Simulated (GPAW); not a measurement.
# Si K ELNES/XANES of SiC (Moissanite, P6_3mc) from DFT, part 3 of 4

How does the Si K edge of SiC (Moissanite, P6_3mc) move when the bonds are compressed or stretched?

GPAW 26.7.0; X-ray absorption from dipole matrix elements to empty bands, plane-wave PAW LDA.

So far. Step 4 (Spectrum with FCH, Si atom 1): The hole costs E(hole) − E(ground) = 1835.12 eV, and the lowest empty level of the hole cell on the spectrum's mesh lies at 10.28 eV, which puts the zero at 1845.40 eV. One term is added: -14.86 eV, since the hole is spin-paired here and a spin-polarised one costs that much less in the free atom (computed apart). The photon energy is then 1830.54 eV. The tabulated edge of the element is 1839 eV.

## 7. Reference energy of the supercell

Level of this step: plane-wave PAW DFT, LDA, self-consistent field (GPAW).

The cell changes for the next run, so it gets a reference energy of its own.

The cell differs from the one that the last finished run ended in (a 5.791 → 5.852 Å, b 5.791 → 5.852 Å, c 6.026 → 6.090 Å).

Contents of scf.py:

```python
import numpy as np
from ase import Atoms
from ase.parallel import parprint, paropen
from gpaw import GPAW, PW, FermiDirac, Mixer, MixerDif, setup_paths
from gpaw.test import gen
setup_paths.insert(0, '.')
gen('Si', name='nch1s', xcname='LDA', corehole=(1, 0, 0), write_xml=True)
from gpaw.mpi import world
world.barrier()

atoms = Atoms('Si8C8',
    cell=[[-3.04492717, 0, -4.99700661],
     [3.04492717, 0, -4.99700661],
     [3.04492717, -5.27396856, 0]],
    scaled_positions=[[0.41666667, 0.08333333, 0.83333333],
     [0.41666667, 0.08333333, 0.33333333],
     [0.91666667, 0.58333333, 0.83333333],
     [0.91666667, 0.58333333, 0.33333333],
     [0.83333333, 0.16666667, 0.66666667],
     [0.83333333, 0.16666667, 0.16666667],
     [0.33333333, 0.66666667, 0.66666667],
     [0.33333333, 0.66666667, 0.16666667],
     [0.22416667, 0.89083333, 0.83333333],
     [0.22416667, 0.89083333, 0.33333333],
     [0.72416667, 0.39083333, 0.83333333],
     [0.72416667, 0.39083333, 0.33333333],
     [0.64083333, 0.97416667, 0.66666667],
     [0.64083333, 0.97416667, 0.16666667],
     [0.14083333, 0.47416667, 0.66666667],
     [0.14083333, 0.47416667, 0.16666667]],
    pbc=True)
atoms.calc = calc = GPAW(legacy_gpaw=True, mode=PW(430, force_complex_dtype=True), xc='LDA', setups={0: 'nch1s'},
    kpts={'size': (4, 4, 4), 'gamma': True}, occupations=FermiDirac(0.02),
    charge=0, mixer=Mixer(0.1, 5, 50), maxiter=150,
    convergence={'density': 0.0001, 'eigenstates': 1e-6}, txt='scf.txt')
energy = atoms.get_potential_energy() + calc.get_reference_energy()
ef = calc.get_fermi_level()
out = dict(energy=energy, fermi=ef, forces=atoms.get_forces().tolist())
parprint(f'all-electron energy {energy:.4f} eV, Fermi level {ef:.4f} eV')
ev = np.array([[calc.get_eigenvalues(k, s) for k in range(len(calc.get_ibz_k_points()))] for s in range(calc.get_number_of_spins())])
out['homo'], out['lumo'], out['counts'] = ev[ev < ef].max(), ev[ev > ef].min(), sorted(set((ev < ef).sum((0, 2)).tolist()))
out['filled'] = (ev[:, 0] < ef).sum(1).tolist()
import json
with paropen('out.json', 'w') as f:
    json.dump(out, f)
```

Launch:

```bash
$ OMP_NUM_THREADS=1 mpirun -n 4 gpaw python scf.py
```

Numbers of over 12 decimals in the logs are rounded to 6 here.

The log of the run:

```text
Input parameters:
  convergence: {density: 0.0001,
                eigenstates: 1e-06}
  kpts: {gamma: True,
         size: (4, 4, 4)}
  maxiter: 150
  mixer: {backend: pulay,
          beta: 0.1,
          method: separate,
          nmaxold: 5,
          weight: 50}
  mode: {ecut: 430.0,
         force_complex_dtype: True,
         name: pw}
  occupations: {fixmagmom: False,
                name: fermi-dirac,
[...]
--------------------------------
3s(2) :    -0.399754     1.114161
*s    :     0.600246
3p(2) :    -0.152955     1.005401
*p    :     0.847045
*d    :     0.000000
--------------------------------

Diagonalizing with gridspacing h=0.050

state   all-electron     PAW
-------------------------------
3s:      -0.399754    -0.399911
3p:      -0.152955    -0.153089
*d:                    0.032715
*f:                    0.069217
-------------------------------
all-electron energy -71152.2713 eV, Fermi level 9.4159 eV
[key lines of the parts left out:]
Converged after 15 iterations.
Dipole moment: (-9.144951, 0.000001, -10.711806) |e|*Ang
Free energy:   -132.145568
Fermi level: 9.41593
```

Run time: 40 s. Hardware: 4 MPI ranks of Arm Neoverse V1, shared host; peak memory 0.27 GiB; 2.6 min of CPU time.

Reference energy: -71152.271 eV with the cores included.

## 8. Spectrum with FCH, Si atom 1

Shorter bonds are expected to push antibonding states and scattering resonances up, and longer ones down; the cell is scaled to test that.

Changed against the first core-hole run: volume scale from 1 to 0.97.

Contents of xas.py:

```python
import numpy as np
from ase import Atoms
from ase.parallel import parprint, paropen
from gpaw import GPAW, PW, FermiDirac, Mixer, MixerDif, setup_paths
from gpaw.test import gen
setup_paths.insert(0, '.')
gen('Si', name='fch1s', xcname='LDA', corehole=(1, 0, 1), write_xml=True)
from gpaw.mpi import world
world.barrier()

atoms = Atoms('Si8C8',
    cell=[[-3.04492717, 0, -4.99700661],
     [3.04492717, 0, -4.99700661],
     [3.04492717, -5.27396856, 0]],
    scaled_positions=[[0.41666667, 0.08333333, 0.83333333],
     [0.41666667, 0.08333333, 0.33333333],
     [0.91666667, 0.58333333, 0.83333333],
     [0.91666667, 0.58333333, 0.33333333],
     [0.83333333, 0.16666667, 0.66666667],
     [0.83333333, 0.16666667, 0.16666667],
     [0.33333333, 0.66666667, 0.66666667],
     [0.33333333, 0.66666667, 0.16666667],
     [0.22416667, 0.89083333, 0.83333333],
     [0.22416667, 0.89083333, 0.33333333],
     [0.72416667, 0.39083333, 0.83333333],
     [0.72416667, 0.39083333, 0.33333333],
     [0.64083333, 0.97416667, 0.66666667],
     [0.64083333, 0.97416667, 0.16666667],
     [0.14083333, 0.47416667, 0.66666667],
     [0.14083333, 0.47416667, 0.16666667]],
    pbc=True)
atoms.calc = calc = GPAW(legacy_gpaw=True, mode=PW(430, force_complex_dtype=True), xc='LDA', setups={0: 'fch1s'},
    kpts={'size': (4, 4, 4), 'gamma': True}, occupations=FermiDirac(0.02),
    charge=0, mixer=Mixer(0.1, 5, 50), maxiter=150,
    convergence={'density': 0.0001, 'eigenstates': 1e-6}, txt='scf.txt')
energy = atoms.get_potential_energy() + calc.get_reference_energy()
ef = calc.get_fermi_level()
out = dict(energy=energy, fermi=ef, forces=atoms.get_forces().tolist())
parprint(f'all-electron energy {energy:.4f} eV, Fermi level {ef:.4f} eV')
ev = np.array([[calc.get_eigenvalues(k, s) for k in range(len(calc.get_ibz_k_points()))] for s in range(calc.get_number_of_spins())])
out['homo'], out['lumo'], out['counts'] = ev[ev < ef].max(), ev[ev > ef].min(), sorted(set((ev < ef).sum((0, 2)).tolist()))
out['filled'] = (ev[:, 0] < ef).sum(1).tolist()

from ase.units import Ha
from gpaw.xas import dipole_matrix_elements
nb = int(calc.get_number_of_electrons() / 2) + 98
top, nb = nb, nb + 8 + nb // 12
nscf = calc.fixed_density(kpts={'size': (5, 5, 5), 'gamma': True}, nbands=nb,
    convergence={'bands': top, 'eigenstates': 5e-3}, maxiter=60, txt='nscf.txt')
cell = atoms.cell.array
ops = [cell.T @ U.T @ np.linalg.inv(cell.T) for U in nscf.wfs.kd.symmetry.op_scc]
filled = [32]  # bands filled in the ground state, by spin
E = np.arange(-6, 34, 0.1)
fwhm = np.interp(E, [4, 25], [0.9, 3.5])
Y, X, zero, highest = 0, 0, 1e9, 1e9
for spin in range(nscf.get_number_of_spins()):
    wfs = nscf.wfs
    mine = wfs.bd.get_slice()  # this rank's bands
    A = dipole_matrix_elements(wfs.setups[0])
    eps = np.zeros((wfs.kd.nibzkpts, nb))
    d = np.zeros((3, A.shape[1], wfs.kd.nibzkpts, nb), complex)
    for kpt in wfs.kpt_u:
        if kpt.s == spin and 0 in kpt.P_ani:
            eps[kpt.k, mine] = kpt.eps_n * Ha
            d[:, :, kpt.k, mine] = (kpt.weight * wfs.nspins / 2) ** 0.5 * np.inner(A, kpt.P_ani[0])
    world.sum(eps)
    world.sum(d)
    T = np.einsum('amkn,bmkn->abkn', d, d.conj()).real
    T = sum(np.einsum('ai,ijkn,bj->abkn', R, T, R) for R in ops) / len(ops)
    empty = np.ones_like(eps, bool) & (np.arange(nb) >= filled[spin])
    zero, highest = min(zero, eps[empty].min()), min(highest, eps[:, top - 1].min())
    lines = [(eps, T, empty)] if spin == 0 else lines + [(eps, T, empty)]
for eps, T, empty in lines:
    f = np.einsum('aakn->akn', T).reshape(3, -1)
    x = eps.ravel() - zero
    w = np.interp(x, E, fwhm) / 2.35482
    g = np.exp(-0.5 * ((E[:, None] - x) / w) ** 2) / (w * (2 * np.pi) ** 0.5)
    Y = Y + (f * empty.ravel()) @ g.T
    X = X + (f * ~empty.ravel()) @ g.T
out.update(E=E.round(2).tolist(), xas=Y.tolist(), xes=X.tolist(), zero=zero, valid=highest - zero, nk=len(eps), nb=nb)
for i in range(0, len(E), 10):
    parprint(f'{E[i]:7.2f}', *(f'{v:10.3e}' for v in Y[:, i]))
import json
with paropen('out.json', 'w') as f:
    json.dump(out, f)
```

Launch:

```bash
$ OMP_NUM_THREADS=1 mpirun -n 4 gpaw python xas.py
```

The log of the run:

```text
Input parameters:
  convergence: {density: 0.0001,
                eigenstates: 1e-06}
  kpts: {gamma: True,
         size: (4, 4, 4)}
  maxiter: 150
  mixer: {backend: pulay,
          beta: 0.1,
          method: separate,
          nmaxold: 5,
          weight: 50}
  mode: {ecut: 430.0,
         force_complex_dtype: True,
         name: pw}
  occupations: {fixmagmom: False,
                name: fermi-dirac,
[...]
*p    :     0.468798
*d    :     0.000000
--------------------------------

Diagonalizing with gridspacing h=0.050

state   all-electron     PAW
-------------------------------
3s:      -0.832237    -0.832487
3p:      -0.531202    -0.531501
*d:                   -0.147046
*f:                   -0.019078
-------------------------------
all-electron energy -69317.6010 eV, Fermi level 9.2869 eV
[...]
32.00  3.138e-06  3.253e-06  2.027e-06
  33.00  2.143e-06  2.281e-06  1.401e-06
[key lines of the parts left out:]
Converged after 17 iterations.
Dipole moment: (-9.394314, -0.229385, -9.973436) |e|*Ang
Free energy:   -151.066737
Fermi level: 9.28695
```

Wall time 2.9 min (4 MPI ranks); peak memory 0.51 GiB; 12 min of CPU time.

| E (eV) | first run | this run |
| --- | --- | --- |
| -2.0 | 0.00 | 0.00 |
| -1.0 | 0.00 | 0.00 |
| 0.0 | 0.15 | 0.16 |
| 1.0 | 1.12 | 1.08 |
| 2.0 | 1.47 | 1.43 |
| 3.0 | 1.32 | 1.26 |
| 4.0 | 2.08 | 2.01 |
| 5.0 | 1.46 | 1.52 |
| 6.0 | 1.06 | 1.11 |
| 7.0 | 0.94 | 0.95 |
| 8.0 | 0.89 | 0.89 |
| 9.0 | 0.84 | 0.86 |
| 10.0 | 0.73 | 0.77 |
| 11.0 | 0.61 | 0.65 |
| 12.0 | 0.51 | 0.52 |
| 13.0 | 0.54 | 0.52 |
| 14.0 | 0.57 | 0.55 |
| 15.0 | 0.68 | 0.60 |
| 16.0 | 1.00 | 0.85 |
| 17.0 | 1.33 | 1.23 |
| 18.0 | 1.32 | 1.39 |
| 19.0 | 1.00 | 1.19 |
| 20.0 | 0.71 | 0.86 |
| 21.0 | 0.57 | 0.65 |
| 22.0 | 0.53 | 0.57 |
| 23.0 | 0.52 | 0.54 |
| 24.0 | 0.53 | 0.54 |
| 25.0 | 0.55 | 0.56 |
| 26.0 | 0.57 | 0.58 |

Against the first run the r.m.s. difference is 7 %. The highest intensity below 16 eV goes from 4.1 eV (2.10) to 4.2 eV (2.07).

The photon energy of the zero moves by -0.02 eV.

## 9. Reference energy of the supercell

The cell changes for the next run, so it gets a reference energy of its own.

The cell differs from the one that the last finished run ended in (a 5.852 → 5.970 Å, b 5.852 → 5.970 Å, c 6.090 → 6.213 Å).

scf.py: that of step 7 with these lines changed.

```diff
@@ -11,5 +11,5 @@
 atoms = Atoms('Si8C8',
-    cell=[[-3.04492717, 0, -4.99700661],
-     [3.04492717, 0, -4.99700661],
-     [3.04492717, -5.27396856, 0]],
+    cell=[[-3.10645743, 0, -5.09798345],
+     [3.10645743, 0, -5.09798345],
+     [3.10645743, -5.38054209, 0]],
     scaled_positions=[[0.41666667, 0.08333333, 0.83333333],
```

Launch:

```bash
$ OMP_NUM_THREADS=1 mpirun -n 4 gpaw python scf.py
```

The log of the run:

```text
Input parameters:
  convergence: {density: 0.0001,
                eigenstates: 1e-06}
  kpts: {gamma: True,
         size: (4, 4, 4)}
  maxiter: 150
  mixer: {backend: pulay,
          beta: 0.1,
          method: separate,
          nmaxold: 5,
          weight: 50}
  mode: {ecut: 430.0,
         force_complex_dtype: True,
         name: pw}
  occupations: {fixmagmom: False,
                name: fermi-dirac,
[...]
--------------------------------
3s(2) :    -0.399754     1.114161
*s    :     0.600246
3p(2) :    -0.152955     1.005401
*p    :     0.847045
*d    :     0.000000
--------------------------------

Diagonalizing with gridspacing h=0.050

state   all-electron     PAW
-------------------------------
3s:      -0.399754    -0.399911
3p:      -0.152955    -0.153089
*d:                    0.032715
*f:                    0.069217
-------------------------------
all-electron energy -71152.1335 eV, Fermi level 8.7053 eV
[key lines of the parts left out:]
Converged after 14 iterations.
Dipole moment: (-9.304085, -0.000011, -11.087077) |e|*Ang
Free energy:   -132.007760
Fermi level: 8.70531
```

Wall time 41 s (4 MPI ranks); peak memory 0.28 GiB.

Reference energy: -71152.133 eV with the cores included.

## 10. Spectrum with FCH, Si atom 1

Shorter bonds are expected to push antibonding states and scattering resonances up, and longer ones down; the cell is scaled to test that.

Changed against the first core-hole run: volume scale from 1 to 1.03.

xas.py: that of step 8 with these lines changed.

```diff
@@ -11,5 +11,5 @@
 atoms = Atoms('Si8C8',
-    cell=[[-3.04492717, 0, -4.99700661],
-     [3.04492717, 0, -4.99700661],
-     [3.04492717, -5.27396856, 0]],
+    cell=[[-3.10645743, 0, -5.09798345],
+     [3.10645743, 0, -5.09798345],
+     [3.10645743, -5.38054209, 0]],
     scaled_positions=[[0.41666667, 0.08333333, 0.83333333],
@@ -45,3 +45,3 @@
 from gpaw.xas import dipole_matrix_elements
-nb = int(calc.get_number_of_electrons() / 2) + 98
+nb = int(calc.get_number_of_electrons() / 2) + 104
 top, nb = nb, nb + 8 + nb // 12
```

Launch:

```bash
$ OMP_NUM_THREADS=1 mpirun -n 4 gpaw python xas.py
```

The log of the run:

```text
Input parameters:
  convergence: {density: 0.0001,
                eigenstates: 1e-06}
  kpts: {gamma: True,
         size: (4, 4, 4)}
  maxiter: 150
  mixer: {backend: pulay,
          beta: 0.1,
          method: separate,
          nmaxold: 5,
          weight: 50}
  mode: {ecut: 430.0,
         force_complex_dtype: True,
         name: pw}
  occupations: {fixmagmom: False,
                name: fermi-dirac,
[...]
*p    :     0.468798
*d    :     0.000000
--------------------------------

Diagonalizing with gridspacing h=0.050

state   all-electron     PAW
-------------------------------
3s:      -0.832237    -0.832487
3p:      -0.531202    -0.531501
*d:                   -0.147046
*f:                   -0.019078
-------------------------------
all-electron energy -69316.5959 eV, Fermi level 8.6118 eV
[...]
32.00  2.977e-06  2.952e-06  2.154e-06
  33.00  2.235e-06  2.138e-06  1.780e-06
[key lines of the parts left out:]
Converged after 15 iterations.
Dipole moment: (-9.573497, -0.202882, -10.351391) |e|*Ang
Free energy:   -150.061580
Fermi level: 8.61184
```

The job ended after 3.2 min (4 MPI ranks; peak memory 0.54 GiB).

| E (eV) | first run | this run |
| --- | --- | --- |
| -2.0 | 0.00 | 0.00 |
| -1.0 | 0.00 | 0.00 |
| 0.0 | 0.15 | 0.15 |
| 1.0 | 1.12 | 1.17 |
| 2.0 | 1.47 | 1.51 |
| 3.0 | 1.32 | 1.40 |
| 4.0 | 2.08 | 2.13 |
| 5.0 | 1.46 | 1.43 |
| 6.0 | 1.06 | 1.02 |
| 7.0 | 0.94 | 0.94 |
| 8.0 | 0.89 | 0.90 |
| 9.0 | 0.84 | 0.81 |
| 10.0 | 0.73 | 0.68 |
| 11.0 | 0.61 | 0.57 |
| 12.0 | 0.51 | 0.51 |
| 13.0 | 0.54 | 0.56 |
| 14.0 | 0.57 | 0.61 |
| 15.0 | 0.68 | 0.78 |
| 16.0 | 1.00 | 1.14 |
| 17.0 | 1.33 | 1.36 |
| 18.0 | 1.32 | 1.18 |
| 19.0 | 1.00 | 0.83 |
| 20.0 | 0.71 | 0.61 |
| 21.0 | 0.57 | 0.53 |
| 22.0 | 0.53 | 0.50 |
| 23.0 | 0.52 | 0.50 |
| 24.0 | 0.53 | 0.52 |
| 25.0 | 0.55 | 0.55 |
| 26.0 | 0.57 | 0.56 |

Against the first run the r.m.s. difference is 7 %. The highest intensity below 16 eV goes from 4.1 eV (2.10) to 4.0 eV (2.13).

The photon energy of the zero moves by +0.02 eV.

## 11. Reference energy of the supercell

The cell changes for the next run, so it gets a reference energy of its own.

The cell differs from the one that the last finished run ended in (a 5.970 → 6.027 Å, b 5.970 → 6.027 Å, c 6.213 → 6.273 Å).

scf.py: that of step 9 with these lines changed.

```diff
@@ -11,5 +11,5 @@
 atoms = Atoms('Si8C8',
-    cell=[[-3.10645743, 0, -5.09798345],
-     [3.10645743, 0, -5.09798345],
-     [3.10645743, -5.38054209, 0]],
+    cell=[[-3.13632904, 0, -5.14700553],
+     [3.13632904, 0, -5.14700553],
+     [3.13632904, -5.43228125, 0]],
     scaled_positions=[[0.41666667, 0.08333333, 0.83333333],
```

Launch:

```bash
$ OMP_NUM_THREADS=1 mpirun -n 4 gpaw python scf.py
```

The log of the run:

```text
Input parameters:
  convergence: {density: 0.0001,
                eigenstates: 1e-06}
  kpts: {gamma: True,
         size: (4, 4, 4)}
  maxiter: 150
  mixer: {backend: pulay,
          beta: 0.1,
          method: separate,
          nmaxold: 5,
          weight: 50}
  mode: {ecut: 430.0,
         force_complex_dtype: True,
         name: pw}
  occupations: {fixmagmom: False,
                name: fermi-dirac,
[...]
--------------------------------
3s(2) :    -0.399754     1.114161
*s    :     0.600246
3p(2) :    -0.152955     1.005401
*p    :     0.847045
*d    :     0.000000
--------------------------------

Diagonalizing with gridspacing h=0.050

state   all-electron     PAW
-------------------------------
3s:      -0.399754    -0.399911
3p:      -0.152955    -0.153089
*d:                    0.032715
*f:                    0.069217
-------------------------------
all-electron energy -71151.7851 eV, Fermi level 8.3836 eV
[key lines of the parts left out:]
Converged after 13 iterations.
Dipole moment: (-9.380405, 0.000014, -11.268563) |e|*Ang
Free energy:   -131.659335
Fermi level: 8.38361
```

The job ended after 38 s (4 MPI ranks; peak memory 0.28 GiB).

Reference energy: -71151.785 eV with the cores included.

[end of part 3 of 4]

[Banner, clock and machine lines of the logs are left out without a mark of their own.]

[Logs are printed without paths, hosts, clocks, repeated set-up lines and the standing remarks that a program may print on its own settings, such as how far it seeks lower states.]

[Hosts, paths, dates, database ids (printed as entryN), source tags and the programs' standing remarks are cut or masked in the printed files.]

[Lists of maxima count a maximum above −3 eV only where it reaches 4 % of the highest in the window and stands out from its surroundings by 2 % of it (1.5 % where it reaches 55 %); shoulders and weaker maxima are passed over, and of the rest the first, up to two pre-edge ones and the few strongest are named.]
